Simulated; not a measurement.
# Gap series from Li(100) / 3.5 Å vacuum / Li(100)

Wanted: the decay constant and apparent barrier from a series of gaps about Li(100) / 3.5 Å vacuum / Li(100).

Method: plane-wave DFT, r2SCAN, PAW files; density and current solved under bias between two reservoirs (Landauer), atoms on ideal sites.

## 1. Starting point

The cell holds 28 atoms: 28 Li. Its edges and angles: a = 3.510 Å, b = 3.510 Å, c = 63.130 Å, α = 90.0°, β = 90.0°, γ = 90.0°. It derives from Li. Regions: left lead, 14 atoms (14 Li); right lead, 14 atoms (14 Li). Vacuum lies along c.

## 2. Gap of 3.5 Å

The density is solved on a 6×6 mesh with one point along the slab's normal, since vacuum closes the cell; the transmission takes a finer 12×12 mesh, because tunnelling weighs small parts of the zone. The current is taken at 300 K, and the energy step of 0.036 eV resolves that Fermi function; the density is filled with the wider smearing of 0.1 eV, which the coarser mesh needs. The outer part of each lead acts as a reservoir.

File input.yaml:

```yaml
crystal:
  lattice:
    - [3.51, 0.0, 0.0]
    - [0.0, 3.51, 0.0]
    - [0.0, 0.0, 63.13]
  atoms:
    - { symbol: Li, position: [0.0, 0.0, 0.1108823064] }
    - { symbol: Li, position: [0.5, 0.5, 0.1386820846] }
    - { symbol: Li, position: [0.0, 0.0, 0.1664818628] }
    - { symbol: Li, position: [0.5, 0.5, 0.1942816411] }
    - { symbol: Li, position: [0.0, 0.0, 0.2220814193] }
    - { symbol: Li, position: [0.5, 0.5, 0.2498811975] }
    - { symbol: Li, position: [0.0, 0.0, 0.2776809758] }
    - { symbol: Li, position: [0.5, 0.5, 0.305480754] }
    - { symbol: Li, position: [0.0, 0.0, 0.3332805322] }
    - { symbol: Li, position: [0.5, 0.5, 0.3610803105] }
    - { symbol: Li, position: [0.0, 0.0, 0.3888800887] }
    - { symbol: Li, position: [0.5, 0.5, 0.4166798669] }
    - { symbol: Li, position: [0.0, 0.0, 0.4444796452] }
    - { symbol: Li, position: [0.5, 0.5, 0.4722794234] }
    - { symbol: Li, position: [0.5, 0.5, 0.5277205766] }
    - { symbol: Li, position: [0.0, 0.0, 0.5555203548] }
    - { symbol: Li, position: [0.5, 0.5, 0.5833201331] }
    - { symbol: Li, position: [0.0, 0.0, 0.6111199113] }
    - { symbol: Li, position: [0.5, 0.5, 0.6389196895] }
    - { symbol: Li, position: [0.0, 0.0, 0.6667194678] }
    - { symbol: Li, position: [0.5, 0.5, 0.694519246] }
    - { symbol: Li, position: [0.0, 0.0, 0.7223190242] }
    - { symbol: Li, position: [0.5, 0.5, 0.7501188025] }
    - { symbol: Li, position: [0.0, 0.0, 0.7779185807] }
    - { symbol: Li, position: [0.5, 0.5, 0.8057183589] }
    - { symbol: Li, position: [0.0, 0.0, 0.8335181372] }
    - { symbol: Li, position: [0.5, 0.5, 0.8613179154] }
    - { symbol: Li, position: [0.0, 0.0, 0.8891176936] }
kpoints:
  mp_grid: { grid: [6, 6, 1] }
hamiltonian:
  xc: r2scan
scf:
  occupations: { method: fermi_dirac, width: 0.1 }
  max_iter: 80
output:
  current_voltage:
    leads: [[6, 8], [20, 22]]
    bias: [0.25, 0.5, 1.0]
    kmesh: [12, 12]
    de: 0.036
    electrode_ends: [13, 14]
  write_potential: true
  write_density: true
  volumetric_format: npy
  elf: true
```

The run is started by

```sh
$ dft run input.yaml --threads 8 --pin off --max-ram 14336MiB --backend cpu --events-out ev --progress --plain --runs-dir out
```

Output:

```text
Engine: dft, x86_64-unknown-linux-gnu
Pseudopotentials: kind: paw
Pseudopotential: Li, paw, valence charge 3, recommended cutoff 500 eV (meta_gga), Li.paw
Functional definition: r2SCAN
  parameter k0 = 0.174
  parameter k1 = 0.065
  parameter a1 = 4.9479
  exchange = r2scan_x(k0 = k0, k1 = k1, a1 = a1)
  correlation = r2scan_c
Crystal: 28 atoms, lattice volume = 777.768 Å³
Basis set: ecut = 500 eV, 19743 PW (Γ), exchange–correlation on 108×108×1920 points (64 copies of the dense FFT grid, shifted against one another)
Bands: 70, of which v1, the nominal top of the filled ones, is band 42 counted from 1 (41 counted from 0)
Symmetry: 16 space group operations
Space group: P4/mmm (ITA 123), of the structure as read, at distance tolerance 9.2e-5 Å
k-points: 10 of 36
Non-local potential: Li, projectors of the file, l = 0: 3, l = 1: 2, l = 2: 1
PAW form: soft (Blöchl's): semilocal exchange-correlation on the pseudo side does not see the compensation charge
PAW one-centre angular grid: Li, 302 points (default); XC on 327 of its mesh's 2665 points in the sphere
Initial density: superposition of atomic densities (neutral atoms: chi_scale 0, normalization atom), corrected by the library's trained network
Initial wavefunctions: pseudopotential atomic-orbital guess
Functional: x = r2scan, c = r2scan; τ floored in thin density (d = 2e-4 eV/Å³)
SCF iter   1: F=—  HF=-5742.858203 eV  |F-HF|=—  |Δ(HF+E_count)|=         —  Δρ=2.06e-3  dr2=7.06e-1  dr2_τ=7.39e-3  ethr=1.77e-3  ⟨swp⟩=14.4  Hψ=5006  notcnv=0  defer=43
preconditioner: auto → LDOS  [metal: Δε(μ)=0.003 eV  Ē_g=3.970 eV  σ=0.100 eV  W_gap=0.01  n_scr=80 (ndim 8)  ℏωp=7.0 eV  f_vac=0.162  D(μ)=12.79/eV (n_scr^D=34)  β→1.0]
SCF iter   2: F=—  HF=-5742.869146 eV  |F-HF|=—  |Δ(HF+E_count)|=   1.09e-2  Δρ=3.52e-4  dr2=3.40e-3  dr2_τ=3.91e-5  ethr=8.41e-4  ⟨swp⟩=2.3  Hψ=977  notcnv=0  defer=71
SCF iter   3: F=—  HF=-5742.869711 eV  |F-HF|=—  |Δ(HF+E_count)|=   5.65e-4  Δρ=1.11e-4  dr2=4.66e-4  dr2_τ=4.87e-7  ethr=4.05e-6  ⟨swp⟩=2.2  Hψ=904  notcnv=0  defer=71
SCF iter   4: F=—  HF=-5742.869871 eV  |F-HF|=—  |Δ(HF+E_count)|=   1.59e-4  Δρ=4.07e-5  dr2=6.31e-5  dr2_τ=4.53e-8  ethr=5.55e-7  ⟨swp⟩=1.8  Hψ=723  notcnv=0  defer=71
SCF iter   5: F=—  HF=-5742.869820 eV  |F-HF|=—  |Δ(HF+E_count)|=   5.03e-5  Δρ=8.47e-6  dr2=3.48e-6  dr2_τ=5.05e-9  ethr=7.52e-8  ⟨swp⟩=2.0  Hψ=799  notcnv=0  defer=71
SCF iter   6: F=—  HF=-5742.869822 eV  |F-HF|=—  |Δ(HF+E_count)|=   1.57e-6  Δρ=1.54e-6  dr2=2.64e-7  dr2_τ=1.33e-10  ethr=4.14e-9  ⟨swp⟩=2.0  Hψ=763  notcnv=0  defer=71
SCF iter   7: F=-5742.869822 eV  HF=-5742.869822 eV  |F-HF|=9.50e-10  |Δ(HF+E_count)|=   5.16e-8  Δρ=3.46e-7  dr2=2.73e-9  dr2_τ=8.93e-12  ethr=1.19e-10  ⟨swp⟩=23.5  Hψ=3421  notcnv=0
SCF 1 converged in 7 iterations: F = -5742.869822 eV  dr2 = 2.73e-9
  greatest PAW one-centre occupation: 0.999 electrons in one spin orbital (limit 2), on the Li atom at site 16 (counted from 0), in its partial waves of l = 0
bias +0 V, iteration  1: dr2 1.84e-3 eV, mean Fermi level 0.0499 eV
bias +0 V, iteration  2: dr2 3.14e-5 eV, mean Fermi level 0.0519 eV
bias +0 V, iteration  3: dr2 4.84e-6 eV, mean Fermi level 0.0523 eV
bias +0 V, iteration  4: dr2 1.55e-7 eV, mean Fermi level 0.0525 eV
bias +0 V, iteration  5: dr2 1.05e-8 eV, mean Fermi level 0.0526 eV
bias +0.25 V, iteration  1: dr2 1.80e1 eV, mean Fermi level 0.0532 eV
bias +0.25 V, iteration  2: dr2 2.30e-2 eV, mean Fermi level 0.0495 eV
bias +0.25 V, iteration  3: dr2 8.77e-3 eV, mean Fermi level 0.0518 eV
bias +0.25 V, iteration  4: dr2 1.34e-3 eV, mean Fermi level 0.0513 eV
bias +0.25 V, iteration  5: dr2 3.86e-5 eV, mean Fermi level 0.0513 eV
bias +0.25 V, iteration  6: dr2 1.98e-6 eV, mean Fermi level 0.0513 eV
bias +0.25 V, iteration  7: dr2 4.02e-8 eV, mean Fermi level 0.0512 eV
bias +0.5 V, iteration  1: dr2 1.84e1 eV, mean Fermi level 0.0523 eV
bias +0.5 V, iteration  2: dr2 9.05e-2 eV, mean Fermi level 0.0457 eV
bias +0.5 V, iteration  3: dr2 1.17e-3 eV, mean Fermi level 0.0505 eV
bias +0.5 V, iteration  4: dr2 6.28e-5 eV, mean Fermi level 0.0499 eV
bias +0.5 V, iteration  5: dr2 1.70e-6 eV, mean Fermi level 0.0499 eV
bias +0.5 V, iteration  6: dr2 2.30e-7 eV, mean Fermi level 0.0499 eV
bias +0.5 V, iteration  7: dr2 6.39e-9 eV, mean Fermi level 0.0499 eV
bias +1 V, iteration  1: dr2 7.02e1 eV, mean Fermi level 0.0497 eV
bias +1 V, iteration  2: dr2 2.52e-1 eV, mean Fermi level 0.0295 eV
bias +1 V, iteration  3: dr2 7.67e-3 eV, mean Fermi level 0.0451 eV
bias +1 V, iteration  4: dr2 1.54e-4 eV, mean Fermi level 0.0436 eV
bias +1 V, iteration  5: dr2 3.55e-5 eV, mean Fermi level 0.0436 eV
bias +1 V, iteration  6: dr2 1.15e-6 eV, mean Fermi level 0.0437 eV
bias +1 V, iteration  7: dr2 3.00e-7 eV, mean Fermi level 0.0437 eV
bias +1 V, iteration  8: dr2 1.30e-8 eV, mean Fermi level 0.0438 eV
transmission: 86 of 840 steps passed
transmission: 176 of 840 steps passed
[...]
transmission: 840 of 840 steps passed
WARN: The output density's exchange-correlation potential varies sharply where the density is thin. Do not read a vacuum level from v_tot or v_xc, or from such a field of the output density. On a cell that repeats whose density bears no net charge and no dipole along the vacuum's axis use v_es (v_loc + v_h of the components); under efield.dipole_correction with no amplitude use v_es + v_field, which holds any externa [...]
SCF converged after 7 iterations
Free energy (F): -5742.869822 eV
Harris-Foulkes:  -5742.869822 eV  (|F-HF|=9.50e-10)
Internal energy: -5742.453153 eV  (E = F + TS)
E sigma→0 (E₀):  -5742.661488 eV
Entropy (-TS):   -0.416669 eV (-14.881 meV/atom)
Fermi energy:    0.051249 eV
--- Per-component energies (eV) ---
  E_band       = -2738.295034
  E_kinetic    = 586.029528
  E_local      = -21827.087780  (includes V_loc(G=0)·N_el)
  E_nonlocal   = -933.767626
  E_hartree    = 10117.360588
  E_xc         = -265.184702
  E_vxc        = -378.147340  (∫ρ·V_xc dr)
  E_paw        = -610.750742  (= ΣΔE_a)
  E_vpaw       = -443.291282  (= ΣTr[D̂ρ^β])
  E_aug_tail   = -0.002660  (compensation charges beyond the density's cutoff)
  E_vtau       = 23.249085  (kinetic-family band-sum trace: ∫τ·v_τ [+ j·A + Jᵃ·Aᵃ] dr)
  E_ewald      = 7190.950241
  E_smearing   = -0.416669  (= −TS)
  E_closure    = -0.000000  (closes the sum)
  Σ components = -5742.869822   (vs F -5742.869822, Δ=0.00e0)
--- Band table (eV; the first three rows and the last of 10) ---
  k-point 0: bands = [... 38 lower, -2.2473, -2.0812, -1.7069, -1.4701, -1.1036, -0.7903, -0.4337, -0.0497, ... 24 higher]
  k-point 1: bands = [... 38 lower, -1.9626, -1.8042, -1.4245, -1.1980, -0.8263, -0.5252, -0.1654, 0.2044, ... 24 higher]
  k-point 2: bands = [... 38 lower, -1.1298, -0.9967, -0.6198, -0.4328, -0.0791, 0.1604, 0.4624, 0.7194, ... 24 higher]
  k-point 9: bands = [... 38 lower, 0.8968, 0.8968, 1.2598, 1.2598, 1.3032, 1.3032, 1.7532, 1.7532, ... 24 higher]
--- Current–voltage curve ---
  leads      : [6, 8] from 7.00 to 29.81 and [20, 22] from 33.32 to 56.13 Å, reservoirs outside 21.52 and 41.61
  electrodes : end at 29.81 and 33.32 Å
  density    : 110 bands, filled at a thermal energy of 1.000e-1 eV; current at 300 K
  bias (V)   current (A)   every other point   every other energy   edges, levels   drop (V)   electrons moved   misfit (meV)   iterations
        +0      0.0000e0            0.0000e0             0.0000e0        0.0000e0     +0.000            0.00e0           22.7   5
     +0.25     1.3322e-5           1.3354e-5            1.3318e-5       1.0943e-8     +0.150           2.84e-3           23.9   7
      +0.5     2.6323e-5           2.6332e-5            2.6320e-5       2.9401e-9     +0.305           5.33e-3           23.5   7
        +1     4.8577e-5           4.9062e-5            4.8565e-5       5.2524e-9     +0.635           8.95e-3           53.4   8
  At 0 V the conductance is 5.3667e-5 S, 4.3560e14 S/m².
```

Run time: 3.9 min. Hardware: 8 threads of AMD EPYC 9R14 (Zen 4), shared host; peak memory 5.7 GiB.

This step gave:

- free energy: -5742.8698 eV
- energy at zero smearing: -5742.6615 eV
- Fermi energy: 0.05125 eV
- conductance at 0 V: 4.36e14 S/m²
- conductance at 0 V per cell: 0.6926 G₀
- current at 0.25 V: 1.33e-5 A
- voltage drop at 0.25 V: 0.1497 V
- current at 0.5 V: 2.63e-5 A
- voltage drop at 0.5 V: 0.3045 V
- current at 1 V: 4.86e-5 A
- voltage drop at 1 V: 0.6352 V
- cell area: 12.32 Å²
- I/V at the lowest positive bias, per cell: 0.6877 G₀

Cell area 12.320 Å². Table of current through one cell, I by bias:

| bias (V) | current through one cell, I (μA) |
| --- | --- |
| 0.000 | 0 |
| 0.250 | 13.3 |
| 0.500 | 26.3 |
| 1.000 | 48.6 |

Curves for up to five of the biases; the window between the two Fermi levels is ±V/2. The transmission per spin, zone mean by energy, zero at the mean Fermi level; read off at these points:

| energy (eV) | 0 V | 0.25 V | 0.5 V | 1 V |
| --- | --- | --- | --- | --- |
| -0.792 | - | - | - | 0.446 |
| -0.720 | - | - | - | 0.462 |
| -0.648 | - | - | - | 0.482 |
| -0.612 | - | - | - | 0.490 |
| -0.540 | - | - | 0.526 | 0.514 |
| -0.468 | - | - | 0.523 | 0.540 |
| -0.396 | - | 0.574 | 0.494 | 0.556 |
| -0.360 | - | 0.581 | 0.580 | 0.555 |
| -0.288 | 0.602 | 0.599 | 0.604 | 0.584 |
| -0.216 | 0.625 | 0.628 | 0.619 | 0.613 |
| -0.144 | 0.654 | 0.649 | 0.621 | 0.635 |
| -0.108 | 0.665 | 0.656 | 0.650 | 0.638 |
| -0.036 | 0.684 | 0.686 | 0.681 | 0.659 |
| 0.000 | 0.674 | 0.654 | 0.630 | 0.678 |
| 0.036 | 0.710 | 0.711 | 0.710 | 0.675 |
| 0.108 | 0.740 | 0.734 | 0.733 | 0.653 |
| 0.144 | 0.746 | 0.736 | 0.737 | 0.683 |
| 0.216 | 0.761 | 0.762 | 0.741 | 0.706 |
| 0.288 | 0.772 | 0.761 | 0.706 | 0.689 |
| 0.360 | - | 0.751 | 0.748 | 0.654 |
| 0.396 | - | 0.754 | 0.744 | 0.590 |
| 0.468 | - | - | 0.725 | 0.653 |
| 0.540 | - | - | 0.696 | 0.658 |
| 0.612 | - | - | - | 0.611 |
| 0.648 | - | - | - | 0.631 |
| 0.720 | - | - | - | 0.637 |
| 0.792 | - | - | - | 0.645 |

Table of open channels of the leads at 0 V, zone mean by energy, zero at the Fermi level:

| energy (eV) | channels left | channels right |
| --- | --- | --- |
| -0.288 | 1.03 | 1.03 |
| -0.252 | 1.03 | 1.03 |
| -0.216 | 1.12 | 1.12 |
| -0.180 | 1.17 | 1.17 |
| -0.144 | 1.17 | 1.17 |
| -0.108 | 1.17 | 1.17 |
| -0.072 | 1.17 | 1.17 |
| -0.036 | 1.17 | 1.17 |
| 0.000 | 1.23 | 1.23 |
| 0.036 | 1.23 | 1.23 |
| 0.072 | 1.23 | 1.23 |
| 0.108 | 1.23 | 1.23 |
| 0.144 | 1.23 | 1.23 |
| 0.180 | 1.28 | 1.28 |
| 0.216 | 1.28 | 1.28 |
| 0.252 | 1.23 | 1.23 |
| 0.288 | 1.34 | 1.34 |

The Hartree potential energy less that at 0 V, planar mean by z:

| z (Å) | 0.25 V (eV) | 0.5 V (eV) | 1 V (eV) |
| --- | --- | --- | --- |
| 2 | 0.0510 | 0.102 | 0.204 |
| 4 | 0.0965 | 0.195 | 0.389 |
| 6 | 0.124 | 0.250 | 0.499 |
| 8 | 0.122 | 0.246 | 0.489 |
| 10 | 0.118 | 0.236 | 0.473 |
| 12 | 0.113 | 0.226 | 0.453 |
| 14 | 0.0984 | 0.199 | 0.403 |
| 16 | 0.0866 | 0.175 | 0.359 |
| 18 | 0.0806 | 0.165 | 0.334 |
| 20 | 0.0722 | 0.149 | 0.311 |
| 22 | 0.0692 | 0.140 | 0.285 |
| 24 | 0.0860 | 0.171 | 0.336 |
| 26 | 0.0759 | 0.154 | 0.313 |
| 28 | 0.0805 | 0.161 | 0.323 |
| 30 | 0.0590 | 0.117 | 0.234 |
| 32 | -0.0169 | -0.0275 | -0.0247 |
| 34 | -0.0767 | -0.148 | -0.252 |
| 36 | -0.0728 | -0.142 | -0.277 |
| 38 | -0.0891 | -0.176 | -0.332 |
| 40 | -0.0759 | -0.156 | -0.346 |
| 42 | -0.0801 | -0.164 | -0.338 |
| 44 | -0.0684 | -0.141 | -0.309 |
| 46 | -0.0906 | -0.184 | -0.373 |
| 48 | -0.0906 | -0.186 | -0.398 |
| 50 | -0.108 | -0.218 | -0.442 |
| 52 | -0.116 | -0.233 | -0.475 |
| 54 | -0.121 | -0.245 | -0.495 |
| 56 | -0.126 | -0.253 | -0.509 |
| 58 | -0.112 | -0.230 | -0.463 |
| 60 | -0.0702 | -0.145 | -0.291 |
| 62 | -0.0230 | -0.0487 | -0.0986 |

Valence density in the ca plane at fractional y = 0.000, with atoms of Li within 0.2 Å of it. It is the smooth field of the valence electrons, not physical close to the nuclei.

Ten steps, logarithmic in the rise over the least value, from '0' (0.0 e/Å³) to '9' (7.6 e/Å³), each cell a mean:
```
38841111115873111112786111111488400000000000
12211111111221111111121111111122100000000000
11111111111111111111111111111110000000000000
11111111111111111111111111111110000000000000
11111111111111111111111111111110000000000000
11111111111111111111111111111110000000000000
11111111111111111111111111111111000000000000
25521111113651111111463111111255200000000000
59961111116984111113897211111599500000000000
```
Columns run along c (16.0 Å, from fractional 0.71 to 0.97 of the cell), rows up along a (3.5 Å). Atoms in or near the plane, at fractional coordinates: Li at (0.72, 0.00), Li at (0.78, 0.00), Li at (0.83, 0.00), Li at (0.89, 0.00).

ELF in the ca plane at fractional y = 0.000, with atoms of Li within 0.2 Å of it. It is the smooth field of the valence electrons, not physical close to the nuclei.

Ten even steps from '0' (0.01 × 1e-1) to '9' (9.85 × 1e-1), each cell a mean:
```
28930466304971156510795025651289400110000000
00102566410100356630010146663001001110000000
31135666652124566654212456666421234321000000
66566666666666666666666666667777665421000000
66666666666666666666666666667777765421000000
54456666665445666665444566667655555321000000
10013666530001466652000256665100012211000000
04510466401530256520362036651046100110000000
39950365206992156511897025650399700000000000
```
Columns run along c (16.0 Å, from fractional 0.71 to 0.97 of the cell), rows up along a (3.5 Å). Atoms in or near the plane, at fractional coordinates: Li at (0.72, 0.00), Li at (0.78, 0.00), Li at (0.83, 0.00), Li at (0.89, 0.00).

Electrostatic potential energy in the ca plane at fractional y = 0.000, with atoms of Li within 0.2 Å of it. With pseudopotentials it is smooth inside the atoms' cores, unlike the true potential.

Ten even steps from '0' (-28 eV) to '9' (3 eV), each cell a mean:
```
40048999973015899986102799998400378999999999
86578999987568999998657899999755789999999999
98899999999899999999989999999988899999999999
99999999999999999999999999999999999999999999
99999999999999999999999999999999999999999999
99999999999999999999999999999999999999999999
88889999998888999998878999999887889999999999
62268999985237899997324899998622589999999999
30027999971004899985001699998300278999999999
```
Columns run along c (16.0 Å, from fractional 0.71 to 0.97 of the cell; values clipped at the 3rd and 97th percentile), rows up along a (3.5 Å). Atoms in or near the plane, at fractional coordinates: Li at (0.72, 0.00), Li at (0.78, 0.00), Li at (0.83, 0.00), Li at (0.89, 0.00).

I/V at 0.25 V is 0.6877 G0 per cell.

By hand: at 1 V the transmission averages 0.630 per spin between −V/2 and V/2, so I ≈ G0 T V = 7.748×10⁻⁵ S × 0.630 × 1 V = 4.9e-5 A, against 4.9e-5 A from the program's sum.

## 3. Gap of 4.5 Å, plane to plane

The electrodes are moved to 4.5 Å; the physical settings stay.

The cell differs from the one that the last finished run ended in (c 63.130 → 64.130 Å).

File input.yaml:

```yaml
crystal:
  lattice:
    - [3.51, 0.0, 0.0]
    - [0.0, 3.51, 0.0]
    - [0.0, 0.0, 64.13]
  atoms:
    - { symbol: Li, position: [0.0, 0.0, 0.1091532824] }
    - { symbol: Li, position: [0.5, 0.5, 0.1365195696] }
    - { symbol: Li, position: [0.0, 0.0, 0.1638858569] }
    - { symbol: Li, position: [0.5, 0.5, 0.1912521441] }
    - { symbol: Li, position: [0.0, 0.0, 0.2186184313] }
    - { symbol: Li, position: [0.5, 0.5, 0.2459847185] }
    - { symbol: Li, position: [0.0, 0.0, 0.2733510058] }
    - { symbol: Li, position: [0.5, 0.5, 0.300717293] }
    - { symbol: Li, position: [0.0, 0.0, 0.3280835802] }
    - { symbol: Li, position: [0.5, 0.5, 0.3554498675] }
    - { symbol: Li, position: [0.0, 0.0, 0.3828161547] }
    - { symbol: Li, position: [0.5, 0.5, 0.4101824419] }
    - { symbol: Li, position: [0.0, 0.0, 0.4375487291] }
    - { symbol: Li, position: [0.5, 0.5, 0.4649150164] }
    - { symbol: Li, position: [0.5, 0.5, 0.5350849836] }
    - { symbol: Li, position: [0.0, 0.0, 0.5624512709] }
    - { symbol: Li, position: [0.5, 0.5, 0.5898175581] }
    - { symbol: Li, position: [0.0, 0.0, 0.6171838453] }
    - { symbol: Li, position: [0.5, 0.5, 0.6445501325] }
    - { symbol: Li, position: [0.0, 0.0, 0.6719164198] }
    - { symbol: Li, position: [0.5, 0.5, 0.699282707] }
    - { symbol: Li, position: [0.0, 0.0, 0.7266489942] }
    - { symbol: Li, position: [0.5, 0.5, 0.7540152815] }
    - { symbol: Li, position: [0.0, 0.0, 0.7813815687] }
    - { symbol: Li, position: [0.5, 0.5, 0.8087478559] }
    - { symbol: Li, position: [0.0, 0.0, 0.8361141431] }
    - { symbol: Li, position: [0.5, 0.5, 0.8634804304] }
    - { symbol: Li, position: [0.0, 0.0, 0.8908467176] }
kpoints:
  mp_grid: { grid: [6, 6, 1] }
hamiltonian:
  xc: r2scan
scf:
  occupations: { method: fermi_dirac, width: 0.1 }
  max_iter: 80
output:
  current_voltage:
    leads: [[6, 8], [20, 22]]
    bias: [0.25, 0.5, 1.0]
    kmesh: [12, 12]
    de: 0.036
    electrode_ends: [13, 14]
  write_potential: true
  write_density: true
  volumetric_format: npy
```

Output:

```text
[...]
Crystal: 28 atoms, lattice volume = 790.088 Å³
Basis set: ecut = 500 eV, 20033 PW (Γ), exchange–correlation on 108×108×1920 points (64 copies of the dense FFT grid, shifted against one another)
Bands: 70, of which v1, the nominal top of the filled ones, is band 42 counted from 1 (41 counted from 0)
Symmetry: 16 space group operations
[...]
k-points: 10 of 36
[...]
k-point 2: bands = [... 38 lower, -1.1252, -1.0659, -0.6038, -0.5104, -0.0654, 0.0731, 0.4581, 0.6299, ... 24 higher]
  k-point 9: bands = [... 38 lower, 0.8476, 0.8476, 1.2329, 1.2329, 1.2476, 1.2476, 1.7322, 1.7322, ... 24 higher]
--- Current–voltage curve ---
[...]
electrodes : end at 29.82 and 34.31 Å
  density    : 115 bands, filled at a thermal energy of 1.000e-1 eV; current at 300 K
[...]
At 0 V the conductance is 2.8499e-5 S, 2.3132e14 S/m².
[key lines of the parts left out:]
SCF converged after 7 iterations
Free energy (F): -5742.734668 eV
Fermi energy:    0.013137 eV
```

Wall time 4.1 min (8 threads); peak memory 5.8 GiB.

This step gave:

```
free energy                               : -5742.7347 eV
energy at zero smearing                   : -5742.5246 eV
Fermi energy                              : 0.01314 eV
conductance at 0 V                        : 2.31e14 S/m²
conductance at 0 V per cell               : 0.3678 G₀
current at 0.25 V                         : 7.10e-6 A
voltage drop at 0.25 V                    : 0.2015 V
current at 0.5 V                          : 1.41e-5 A
voltage drop at 0.5 V                     : 0.4027 V
current at 1 V                            : 2.62e-5 A
voltage drop at 1 V                       : 0.8123 V
I/V at the lowest positive bias, per cell : 0.3668 G₀
```

Cell area 12.320 Å². Current through one cell, I against bias:

| bias (V) | current through one cell, I (μA) |
| --- | --- |
| 0.000 | 0 |
| 0.250 | 7.10 |
| 0.500 | 14.1 |
| 1.000 | 26.2 |

I/V at 0.25 V is 0.3668 G0 per cell, against 0.6877 at 3.5 Å.

(Continued in part 2 of 2.)

[Logs are printed without paths, hosts, clocks, repeated set-up lines and the standing remarks that a program may print on its own settings, such as how far it seeks lower states.]

[Hosts, paths, dates, database ids (printed as entryN), source tags and the programs' standing remarks are cut or masked in the printed files.]
